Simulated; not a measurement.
**1T-SnSSe monolayer in a perpendicular field**

Wanted: the out-of-plane response of the 1T-SnSSe monolayer. A positive field points along +c.

Program: an electronic-structure code. Level of theory: plane-wave DFT, PBE-D3(BJ), built-in PAW. Results are calculated unless marked as measured.

## 1. Starting point

The cell holds 3 atoms: 1 Se, 1 Sn and 1 S. Its edges and angles: a = 3.785 Å, b = 3.785 Å, c = 35.048 Å, α = 90.0°, β = 90.0°, γ = 120.0°. Vacuum lies along c.

## 2. Relaxation

The starting cell is a guess, so the in-plane lattice and the atoms are relaxed first, with the slab cut off from its images along the normal.

Input file input.yaml:

```yaml
crystal:
  lattice:
    - [3.785, 0.0, 0.0]
    - [-1.8925, 3.2779061533, 0.0]
    - [0.0, 0.0, 35.0478710193]
  atoms:
    - { symbol: Se, position: [0.6666666667, 0.3333333333, 0.4707846588] }
    - { symbol: Sn, position: [0.0, 0.0, 0.5036951836] }
    - { symbol: S, position: [0.3333333333, 0.6666666667, 0.5292153412] }
  periodic: [true, true, false]
kpoints:
  mp_grid: { grid: [12, 12, 1] }
hamiltonian:
  xc: pbe
  dispersion: d3bj
scf:
  occupations: { method: fermi_dirac, width: 0.05 }
  convergence: { dr2_threshold: 1.0e-09 }
relax:
  f_tol: 0.004
  max_steps: 90
  cell: {}
output:
  write_potential: true
  write_density: true
  volumetric_format: npy
```

Command:

```sh
dft run input.yaml --threads 2 --pin off --max-ram 3072MiB --backend cpu --events-out ev --progress --plain --runs-dir out
```

Numbers of over 12 decimals in the logs are rounded to 6 here.

Output:

```text
Warning: relax.cell: scf.convergence.dr2_threshold = 1e-9 eV is looser than the 2.06681038817e-10 eV advised for a relaxation that steers and ends on the stress (1e-10 eV for each atom of the cell: 3, times the square of relax.cell.stress_2d_tol = 0.05 N/m over 12.0 Å (the atoms' height at the walk's start and 5 Å past either face), 4.150e-2 GPa, over a crystal's default 0.05). What an SCF threshold leaves in a stress goes as its square root, and in the free energy as the threshold itself, and one threshold admits the most on a small cell: [figures from the program's tests cut] Set scf.convergence.dr2_threshold to 2.06681038817e-10 eV or tighter. [rest of the remark cut]
Engine: dft, aarch64-unknown-linux-gnu
Pseudopotentials: kind: paw
Pseudopotential: Se, paw, valence charge 16, recommended cutoff 420 eV (normal), Se.paw
Pseudopotential: Sn, paw, valence charge 14, recommended cutoff 420 eV (normal), Sn.paw
Pseudopotential: S, paw, valence charge 6, recommended cutoff 420 eV (normal), S.paw
Functional definition: PBE
  parameter kappa = 0.804
  parameter beta = 0.066725
  exchange = pbe_x(kappa = kappa, mu = beta*pi^2/3)
  correlation = pbe_c(beta = beta)
Crystal: 3 atoms, lattice volume = 434.835 Å³
Basis set: ecut = 420 eV, 8565 PW (Γ), exchange–correlation on 54×54×480 points (8 copies of the dense FFT grid, shifted against one another)
Bands: 22, of which v1, the nominal top of the filled ones, is band 18 counted from 1 (17 counted from 0)
Symmetry: 6 space group operations
Space group: P3m1 (ITA 156), of the structure as read, at distance tolerance 7.6e-5 Å
k-points: 19 of 144 (time reversal used)
Non-local potential: Se, projectors of the file, l = 0: 2, l = 1: 2, l = 2: 3, l = 3: 1
Non-local potential: Sn, projectors of the file, l = 0: 2, l = 1: 2, l = 2: 2, l = 3: 2
Non-local potential: S, projectors of the file, l = 0: 2, l = 1: 2, l = 2: 2
PAW form: soft (Blöchl's): semilocal exchange-correlation on the pseudo side does not see the compensation charge
PAW one-centre angular grid: Se, 590 points (default); XC on 64 Gauss nodes
PAW one-centre angular grid: Sn, 590 points (default); XC on 64 Gauss nodes
PAW one-centre angular grid: S, 110 points (default); XC on 64 Gauss nodes
Initial density: superposition of atomic densities (neutral atoms: chi_scale 0, normalization atom), corrected by the library's trained network
Initial wavefunctions: pseudopotential atomic-orbital guess
Functional: x = pbe(κ = 0.804, μ = 0.219515), c = pbe(β = 0.066725)
SCF iter   1: F=—  HF=-12394.465400 eV  |F-HF|=—  |Δ(HF+E_count)|=         —  Δρ=1.80e-3  dr2=3.04e-2  ethr=1.77e-3  ⟨swp⟩=16.0  Hψ=3690  notcnv=0
preconditioner: auto → Resta (q_TF=auto, 1.801 Å⁻¹)  ε∞=1.4  [insulator: Δε(μ)=1.256 eV  Ē_g=10.665 eV  σ=0.050 eV  W_gap=1.00  n_scr=20 (ndim 8)  ℏωp=7.1 eV  f_vac=0.825  D(μ)=0.00/eV (n_scr^D=0)  ε∞_Penn≈1.4  vacuum switching on, ρ_ref=8.2e-3 e/Å³]
SCF iter   2: F=—  HF=-12394.457509 eV  |F-HF|=—  |Δ(HF+E_count)|=   7.89e-3  Δρ=6.89e-4  dr2=1.06e-2  ethr=8.44e-5  ⟨swp⟩=4.5  Hψ=1161  notcnv=0
SCF iter   3: F=—  HF=-12394.456700 eV  |F-HF|=—  |Δ(HF+E_count)|=   8.08e-4  Δρ=3.97e-4  dr2=4.27e-3  ethr=2.94e-5  ⟨swp⟩=3.7  Hψ=760  notcnv=0
SCF iter   4: F=—  HF=-12394.456331 eV  |F-HF|=—  |Δ(HF+E_count)|=   3.69e-4  Δρ=2.06e-4  dr2=5.30e-4  ethr=1.19e-5  ⟨swp⟩=2.3  Hψ=519  notcnv=0
SCF iter   5: F=—  HF=-12394.456471 eV  |F-HF|=—  |Δ(HF+E_count)|=   1.40e-4  Δρ=6.06e-5  dr2=3.14e-5  ethr=1.47e-6  ⟨swp⟩=3.6  Hψ=742  notcnv=0
SCF iter   6: F=—  HF=-12394.456511 eV  |F-HF|=—  |Δ(HF+E_count)|=   4.05e-5  Δρ=1.49e-5  dr2=8.29e-7  ethr=8.72e-8  ⟨swp⟩=3.5  Hψ=888  notcnv=0
SCF iter   7: F=—  HF=-12394.456540 eV  |F-HF|=—  |Δ(HF+E_count)|=   2.87e-5  Δρ=3.71e-6  dr2=9.50e-8  ethr=2.30e-9  ⟨swp⟩=3.5  Hψ=1021  notcnv=0
SCF iter   8: F=—  HF=-12394.456540 eV  |F-HF|=—  |Δ(HF+E_count)|=   2.40e-8  Δρ=1.19e-6  dr2=6.11e-9  ethr=2.64e-10  ⟨swp⟩=2.8  Hψ=857  notcnv=0
SCF iter   9: F=-12394.456540 eV  HF=-12394.456540 eV  |F-HF|=1.55e-9  |Δ(HF+E_count)|=   4.17e-9  Δρ=2.42e-7  dr2=2.07e-10  ethr=2.78e-12  ⟨swp⟩=14.1  Hψ=3569  notcnv=0
SCF 1 converged in 9 iterations: F = -12394.456540 eV  dr2 = 2.07e-10
  greatest PAW one-centre occupation: 1.000 electrons in one spin orbital (limit 2), on the Se atom at site 0 (counted from 0), in its partial waves of l = 2
relax step   1: F+E_penalty+E_count = -12394.45653991 eV  Δ(F+E_penalty+E_count) = +0.000e0 eV  max|allowed force component| = 5.180e0 eV/Å  Δτ_max = 0.0000 Å  P = +18.296 N/m  Ω = 434.835 Å³  fix = [c, alpha, beta]  reactions: c +0.000 N/m  (9 SCF iters, accepted)
Crystal: 3 atoms, lattice volume = 442.244 Å³
Basis set: ecut = 420 eV, 8613 PW (Γ), exchange–correlation on 54×54×480 points (8 copies of the dense FFT grid, shifted against one another)
Initial density: handed on by an earlier stage of this run
Initial wavefunctions: those handed on with the density
iter 1 solved again at ethr=3.17e-4 eV; its pass at ethr=3.10e-3 eV (dr2=1.14e-1 eV) is discarded
SCF iter   1: F=—  HF=-12396.182876 eV  |F-HF|=—  |Δ(HF+E_count)|=         —  Δρ=4.29e-3  dr2=1.12e-1  ethr=3.17e-4  ⟨swp⟩=2.2  Hψ=3566  notcnv=0
preconditioner: auto → Resta (q_TF=auto, 1.796 Å⁻¹)  ε∞=1.5  [insulator: Δε(μ)=1.499 eV  Ē_g=10.137 eV  σ=0.050 eV  W_gap=1.00  n_scr=20 (ndim 8)  ℏωp=7.1 eV  f_vac=0.818  D(μ)=0.00/eV (n_scr^D=0)  ε∞_Penn≈1.5  vacuum switching on, ρ_ref=7.5e-3 e/Å³]
SCF iter   2: F=—  HF=-12396.160598 eV  |F-HF|=—  |Δ(HF+E_count)|=   2.23e-2  Δρ=2.12e-3  dr2=3.03e-2  ethr=3.11e-4  ⟨swp⟩=4.3  Hψ=791  notcnv=0
SCF iter   3: F=—  HF=-12396.160081 eV  |F-HF|=—  |Δ(HF+E_count)|=   5.17e-4  Δρ=1.29e-3  dr2=2.94e-2  ethr=8.42e-5  ⟨swp⟩=4.1  Hψ=870  notcnv=0
SCF iter   4: F=—  HF=-12396.156388 eV  |F-HF|=—  |Δ(HF+E_count)|=   3.69e-3  Δρ=7.05e-4  dr2=1.66e-3  ethr=8.15e-5  ⟨swp⟩=3.2  Hψ=742  notcnv=0
SCF iter   5: F=—  HF=-12396.156428 eV  |F-HF|=—  |Δ(HF+E_count)|=   3.94e-5  Δρ=1.41e-4  dr2=6.04e-5  ethr=4.61e-6  ⟨swp⟩=3.3  Hψ=830  notcnv=0
SCF iter   6: F=—  HF=-12396.156412 eV  |F-HF|=—  |Δ(HF+E_count)|=   1.55e-5  Δρ=4.02e-5  dr2=4.36e-6  ethr=1.68e-7  ⟨swp⟩=2.9  Hψ=821  notcnv=0
SCF iter   7: F=—  HF=-12396.156414 eV  |F-HF|=—  |Δ(HF+E_count)|=   1.75e-6  Δρ=8.20e-6  dr2=1.26e-7  ethr=1.21e-8  ⟨swp⟩=3.1  Hψ=822  notcnv=0
SCF iter   8: F=—  HF=-12396.156436 eV  |F-HF|=—  |Δ(HF+E_count)|=   2.19e-5  Δρ=2.22e-6  dr2=1.38e-8  ethr=3.50e-10  ⟨swp⟩=3.0  Hψ=872  notcnv=0
SCF iter   9: F=—  HF=-12396.156436 eV  |F-HF|=—  |Δ(HF+E_count)|=   1.75e-8  Δρ=5.83e-7  dr2=1.28e-9  ethr=3.84e-11  ⟨swp⟩=3.1  Hψ=840  notcnv=0
[...]
SCF iter   5: F=—  HF=-12396.932619 eV  |F-HF|=—  |Δ(HF+E_count)|=   2.07e-4  Δρ=1.33e-4  dr2=9.21e-5  ethr=3.47e-6  ⟨swp⟩=3.6  Hψ=803  notcnv=0
SCF iter   6: F=—  HF=-12396.932581 eV  |F-HF|=—  |Δ(HF+E_count)|=   3.82e-5  Δρ=4.37e-5  dr2=6.51e-6  ethr=2.56e-7  ⟨swp⟩=3.1  Hψ=787  notcnv=0
SCF iter   7: F=—  HF=-12396.932579 eV  |F-HF|=—  |Δ(HF+E_count)|=   1.12e-6  Δρ=7.22e-6  dr2=2.42e-7  ethr=1.81e-8  ⟨swp⟩=3.4  Hψ=901  notcnv=0
SCF iter   8: F=—  HF=-12396.932604 eV  |F-HF|=—  |Δ(HF+E_count)|=   2.43e-5  Δρ=2.97e-6  dr2=3.54e-8  ethr=6.73e-10  ⟨swp⟩=3.0  Hψ=871  notcnv=0
SCF iter   9: F=—  HF=-12396.932604 eV  |F-HF|=—  |Δ(HF+E_count)|=   3.70e-8  Δρ=5.89e-7  dr2=1.78e-9  ethr=9.82e-11  ⟨swp⟩=4.0  Hψ=982  notcnv=0
SCF iter  10: F=-12396.932604 eV  HF=-12396.932604 eV  |F-HF|=3.86e-10  |Δ(HF+E_count)|=   1.05e-9  Δρ=1.72e-7  dr2=3.10e-10  ethr=2.78e-12  ⟨swp⟩=11.3  Hψ=2918  notcnv=0
SCF 3 converged in 10 iterations: F = -12396.932604 eV  dr2 = 3.10e-10
relax step   3: F+E_penalty+E_count = -12396.93260384 eV  Δ(F+E_penalty+E_count) = -7.762e-1 eV  max|allowed force component| = 1.357e0 eV/Å  Δτ_max = 0.1947 Å  P = +1.190 N/m  Ω = 441.005 Å³  energy of the carried Pulay correction = -4.609e-4 eV  fix = [c, alpha, beta]  reactions: c +0.000 N/m  (10 SCF iters, accepted)
[...]
relax step   4: F+E_penalty+E_count = -12397.06380741 eV  Δ(F+E_penalty+E_count) = -1.312e-1 eV  max|allowed force component| = 8.175e-1 eV/Å  Δτ_max = 0.2000 Å  P = -1.467 N/m  Ω = 433.549 Å³  energy of the carried Pulay correction = +9.682e-5 eV  fix = [c, alpha, beta]  reactions: c -0.000 N/m  (10 SCF iters, accepted)
[...]
relax step   5: F+E_penalty+E_count = -12397.10620382 eV  Δ(F+E_penalty+E_count) = -4.240e-2 eV  max|allowed force component| = 1.587e-1 eV/Å  Δτ_max = 0.0580 Å  P = -0.609 N/m  Ω = 431.604 Å³  energy of the carried Pulay correction = +2.439e-4 eV  fix = [c, alpha, beta]  reactions: c -0.000 N/m  (9 SCF iters, accepted)
[...]
relax step   6: F+E_penalty+E_count = -12397.10979550 eV  Δ(F+E_penalty+E_count) = -3.592e-3 eV  max|allowed force component| = 2.415e-2 eV/Å  Δτ_max = 0.0067 Å  P = -0.169 N/m  Ω = 427.930 Å³  energy of the carried Pulay correction = +5.236e-4 eV  fix = [c, alpha, beta]  reactions: c -0.000 N/m  (9 SCF iters, accepted)
[...]
relax step   7: F+E_penalty+E_count = -12397.11031009 eV  Δ(F+E_penalty+E_count) = -5.146e-4 eV  max|allowed force component| = 1.671e-2 eV/Å  Δτ_max = 0.0040 Å  P = -0.021 N/m  Ω = 426.170 Å³  energy of the carried Pulay correction = +6.583e-4 eV  fix = [c, alpha, beta]  reactions: c -0.000 N/m  (7 SCF iters, accepted)
[...]
relax step   8: F+E_penalty+E_count = -12397.11034475 eV  Δ(F+E_penalty+E_count) = -3.466e-5 eV  max|allowed force component| = 3.844e-4 eV/Å  Δτ_max = 0.0010 Å  P = -0.002 N/m  Ω = 425.920 Å³  energy of the carried Pulay correction = +6.775e-4 eV  fix = [c, alpha, beta]  reactions: c -0.000 N/m  (6 SCF iters, accepted)
Initial wavefunctions: pseudopotential atomic-orbital guess (no wavefunctions were taken with the density)
iter 1 solved again at ethr=4.48e-7 eV; its pass at ethr=3.10e-3 eV (dr2=1.61e-4 eV) is discarded
SCF iter   1: F=—  HF=-12397.110006 eV  |F-HF|=—  |Δ(HF+E_count)|=         —  Δρ=8.26e-6  dr2=4.65e-8  ethr=4.48e-7  ⟨swp⟩=5.5  Hψ=4983  notcnv=0
eigensolver tolerance schedule: the retry pair's looser diagonalisation over-reported the residual by 3461.42 of it (diagonalisation noise at 1.00 of the residual, at the tolerance the schedule requests for it); recorded, not acted on — ethr = c·dr2/N_el stays at c = 1.0e-1
preconditioner: auto → Resta (q_TF=auto, 1.807 Å⁻¹)  ε∞=1.6  [insulator: Δε(μ)=0.932 eV  Ē_g=9.495 eV  σ=0.050 eV  W_gap=1.00  n_scr=20 (ndim 8)  ℏωp=7.2 eV  f_vac=0.802  D(μ)=0.00/eV (n_scr^D=0)  ε∞_Penn≈1.6  vacuum switching on, ρ_ref=6.5e-3 e/Å³]
SCF iter   2: F=—  HF=-12397.110001 eV  |F-HF|=—  |Δ(HF+E_count)|=   4.44e-6  Δρ=4.18e-6  dr2=1.48e-8  ethr=1.29e-10  ⟨swp⟩=4.9  Hψ=1361  notcnv=0
SCF iter   3: F=—  HF=-12397.110001 eV  |F-HF|=—  |Δ(HF+E_count)|=   4.05e-8  Δρ=1.48e-6  dr2=3.98e-8  ethr=4.12e-11  ⟨swp⟩=3.1  Hψ=793  notcnv=0
SCF iter   4: F=—  HF=-12397.110001 eV  |F-HF|=—  |Δ(HF+E_count)|=   2.34e-9  Δρ=8.77e-7  dr2=1.45e-8  ethr=4.12e-11  ⟨swp⟩=2.5  Hψ=572  notcnv=0
SCF iter   5: F=-12397.110001 eV  HF=-12397.110001 eV  |F-HF|=6.60e-10  |Δ(HF+E_count)|=  8.86e-10  Δρ=4.22e-7  dr2=2.30e-10  ethr=2.78e-12  ⟨swp⟩=14.9  Hψ=3732  notcnv=0
SCF 9 converged in 5 iterations: F = -12397.110001 eV  dr2 = 2.30e-10
relax step   9: F+E_penalty+E_count = -12397.11000135 eV  Δ(F+E_penalty+E_count) = +3.434e-4 eV  max|allowed force component| = 4.100e-4 eV/Å  Δτ_max = 0.0000 Å  P = -0.023 N/m  Ω = 425.920 Å³  fix = [c, alpha, beta]  reactions: c -0.000 N/m  stress off target by 2.34e-2 N/m on what of the cell is left free  SCF on the basis re-selected at this cell (its energy is not comparable with the rows above)  (5 SCF iters)
basis re-selected at this cell: Δ(F+E_penalty+E_count) = +3.434e-4 eV, ΔP = -0.021 N/m vs the last step (what re-selecting the basis moved, of the pressure what is left beyond the Pulay correction that the steps carried, after the strain that the cell walked since its last selection, with what the two solves' SCF thresholds leave and, on support functions, any second-order correction that the steps lacked; it is no m [...]
SCF converged after 5 iterations
Free energy (F): -12397.110001 eV
Harris-Foulkes:  -12397.110001 eV  (|F-HF|=6.60e-10)
Internal energy: -12397.109994 eV  (E = F + TS)
E sigma→0 (E₀):  -12397.109998 eV
Entropy (-TS):   -0.000007 eV (-0.002 meV/atom)
Fermi energy:    -5.661975 eV
--- Per-component energies (eV) ---
  E_band       = -979.636231
  E_kinetic    = 411.825542
  E_local      = -74271.636223  (includes V_loc(G=0)·N_el)
  E_nonlocal   = -597.863889
  E_hartree    = 36953.590587
  E_xc         = -581.771308
  E_vxc        = -279.336839  (∫ρ·V_xc dr)
  E_paw        = -6653.420010  (= ΣΔE_a)
  E_vpaw       = -149.806186  (= ΣTr[D̂ρ^β])
  E_aug_tail   = -0.000597  (compensation charges beyond the density's cutoff)
  E_ewald      = 32342.892138
  E_disp       = -0.726233  (pairwise vdW)
  E_smearing   = -0.000007  (= −TS)
  E_closure    = -0.000000  (closes the sum)
  Σ components = -12397.110001   (vs F -12397.110001, Δ=0.00e0)
--- Forces (eV/Å), atoms counted from 1 ---
  atom   1  Se     0.00000000    -0.00000000    -0.00031191
  atom   2  Sn    -0.00000000    -0.00000000     0.00041030
  atom   3  S      0.00000000     0.00000000    -0.00009755
  max |Σ_I F_I| component: 8.46e-7 eV/Å
--- 2D stress c σ (N/m, compression-positive) ---
       -0.023413       0.000000       0.000000
        0.000000      -0.023413      -0.000000
        0.000000      -0.000000      -0.000000
  P = ½ c Tr σ = -0.0234 N/m
--- Band table (eV; the first three rows and the last of 19) ---
  k-point 0: bands = [... 14 lower, -7.0830, -7.0830, -6.1492, -6.1492, -4.4180, -2.8284, -1.3191, -1.3191]
  k-point 1: bands = [... 14 lower, -7.3386, -7.2347, -6.6019, -6.1625, -4.0815, -2.3994, -1.4843, -1.1534]
  k-point 2: bands = [... 14 lower, -7.5856, -7.4540, -7.2103, -6.2301, -3.8155, -2.0886, -1.0509, -0.7649]
  k-point 18: bands = [... 14 lower, -9.8253, -9.5502, -7.1941, -7.0446, -4.1649, -0.7555, -0.6485, 0.6047]
  the weakly bound empty levels are not read free of the cell's end (no_gap_told)
--- Relaxed structure (8 steps of the walk, 8 accepted, 1 SCFs on fresh bases) ---
  F+E_penalty+E_count = -12397.11000135 eV   max|allowed force component| = 4.100e-4 eV/Å   (the final SCF, on the basis selected at the relaxed cell)
  cell:  # Å, volume = 425.9198 Å³
    - [3.746000, -2.8865882523639543e-18, 0]
    - [-1.873000, 3.244131, 0]
    - [0, 0, 35.0478710193]
  atoms:
    - { symbol: Se, position: [0.666667, 0.333333, 0.456495] }
    - { symbol: Sn, position: [6.619527944991338e-19, 0, 0.502729] }
    - { symbol: S, position: [0.333333, 0.666667, 0.544471] }
```

Wall time 2.4 min (2 threads of Arm Neoverse V1, shared host); peak memory 0.67 GiB; 4.8 min of CPU time.

Relaxation path:

| step | energy less that of the first step (eV) | largest force component (eV/Å) | volume (Å³) |
| --- | --- | --- | --- |
| 1 | 0.0000 | 5.1798 | 434.83 |
| 2 | -1.6999 | 3.3378 | 442.24 |
| 3 | -2.4761 | 1.3570 | 441.00 |
| 4 | -2.6073 | 0.8175 | 433.55 |
| 5 | -2.6497 | 0.1587 | 431.60 |
| 6 | -2.6533 | 0.0241 | 427.93 |
| 7 | -2.6538 | 0.0167 | 426.17 |
| 8 | -2.6538 | 0.0004 | 425.92 |
| 9* | -2.6535 | 0.0004 | 425.92 |

Relaxation steps marked * repeat the geometry before them on a plane-wave basis chosen anew for their cell, so energy and pressure can jump there.

The run keeps the 6 symmetry operations that it works with, so distortions that break them were not tested.

| cell as run | before | after | change |
| --- | --- | --- | --- |
| a (Å) | 3.785 | 3.746 | -1.0 % |
| b (Å) | 3.785 | 3.746 | -1.0 % |

The atoms that moved most (Å, along periodic axes as changes of fractional coordinates times the final cell, across vacuum about the mean position):

| atom | dx | dy | dz | length |
| --- | --- | --- | --- | --- |
| S3 | 0.000 | 0.000 | 0.535 | 0.535 |
| Se1 | 0.000 | 0.000 | -0.501 | 0.501 |
| Sn2 | 0.000 | 0.000 | -0.034 | 0.034 |

Final coordinates:

```xyz
3
Lattice="3.7460 0.0000 0.0000 -1.8730 3.2441 0.0000 0.0000 0.0000 35.0479" Properties=species:S:1:pos:R:3
Se    1.8730    1.0814   15.9992
Sn    0.0000    0.0000   17.6196
S     0.0000    2.1628   19.0825
```

The lattice constant a goes from 3.785 to 3.746 Å.

(Continued in part 2 of 2.)

[Logs are printed without paths, hosts, clocks, repeated set-up lines and the standing remarks that a program may print on its own settings, such as how far it seeks lower states.]

[Hosts, paths, dates, database ids (printed as entryN), source tags and the programs' standing remarks are cut or masked in the printed files.]

[Maps of the electrostatic potential energy from the program leave out the sawtooth potential of an applied field or a dipole correction, so their vacuum need not be flat; planar profiles and work functions include it.]
